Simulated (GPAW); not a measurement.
Entries from a set of simulations; values are calculated unless marked as measured.

N K-edge XANES of wurtzite (AlN)₁₋ₓ(ScN)ₓ at x = 0.5. The cell holds 16 atoms: 4 Sc, 8 N and 4 Al. Cell: a = 6.602 Å, b = 5.718 Å, c = 5.281 Å, α = 90.0°, β = 90.0°, γ = 90.0°. 16-atom wurtzite cell, 4 of 8 Al sites taken by Sc at random, lattice constants typed for the ends and interpolated (Vegard), atoms relaxed. The calculation used X-ray absorption from dipole matrix elements to empty bands, plane-wave PAW PBE (and 2 further levels or steps) in GPAW 26.7.0, with absorber element N, edge K, core hole XCH, cutoff 500 eV, 3×3×3 k-mesh, smearing width 0.04 eV, charge keyword -1 e, hole distance 5.281 Å, k mesh spectrum 4×4×4, empty bands 124, core width tabulated 0.1163 eV in one of its runs. The absorber and edge are N K, atom 2 of the ground-state input (counted from 1), the surroundings are 1 Al at 1.91 Å, 1 Al at 1.92 Å, 1 Sc at 2.08 Å and 1 Sc at 2.09 Å (distorted tetrahedral) and the highest intensity below 16 eV is 6.5 eV above the zero, height 1.99. The photon energy of the zero, with the added terms is 397.6 eV (raw 405.4 eV; uncertain by a few eV). It took 6 runs, 18 min in all on 4 MPI ranks of Intel Xeon at 2.70GHz, shared host (the runs of this entry). The N K edge of atom 2, with 1 Al at 1.91 Å, 1 Al at 1.92 Å, 1 Sc at 2.08 Å and 1 Sc at 2.09 Å (distorted tetrahedral), has its highest intensity of the first 16 eV at 6.5 eV above the zero, near 404 eV in photon energy (uncertain by a few eV), 2.0 times the mean level of the first 20 eV (Gaussian full width 0.9 eV up to 4 eV, rising linearly to 3.5 eV at 25 eV). At the N K edge of atom 2 polarisation matters most near 1.4 eV, where the curves differ by 1.0 on this scale. The holes are only 5.3 Å apart, so the shape is probably not converged with cell size; no larger cell was run here. The mesh is coarse (0.30 Å⁻¹ between points), so small maxima may be mesh ripples.

[Hosts, paths, dates, database ids (printed as entryN), source tags and the programs' standing remarks are cut or masked in the printed files.]

[Lists of maxima count a maximum above −3 eV only where it reaches 4 % of the highest in the window and stands out from its surroundings by 2 % of it (1.5 % where it reaches 55 %); shoulders and weaker maxima are passed over, and of the rest the first, up to two pre-edge ones and the few strongest are named.]
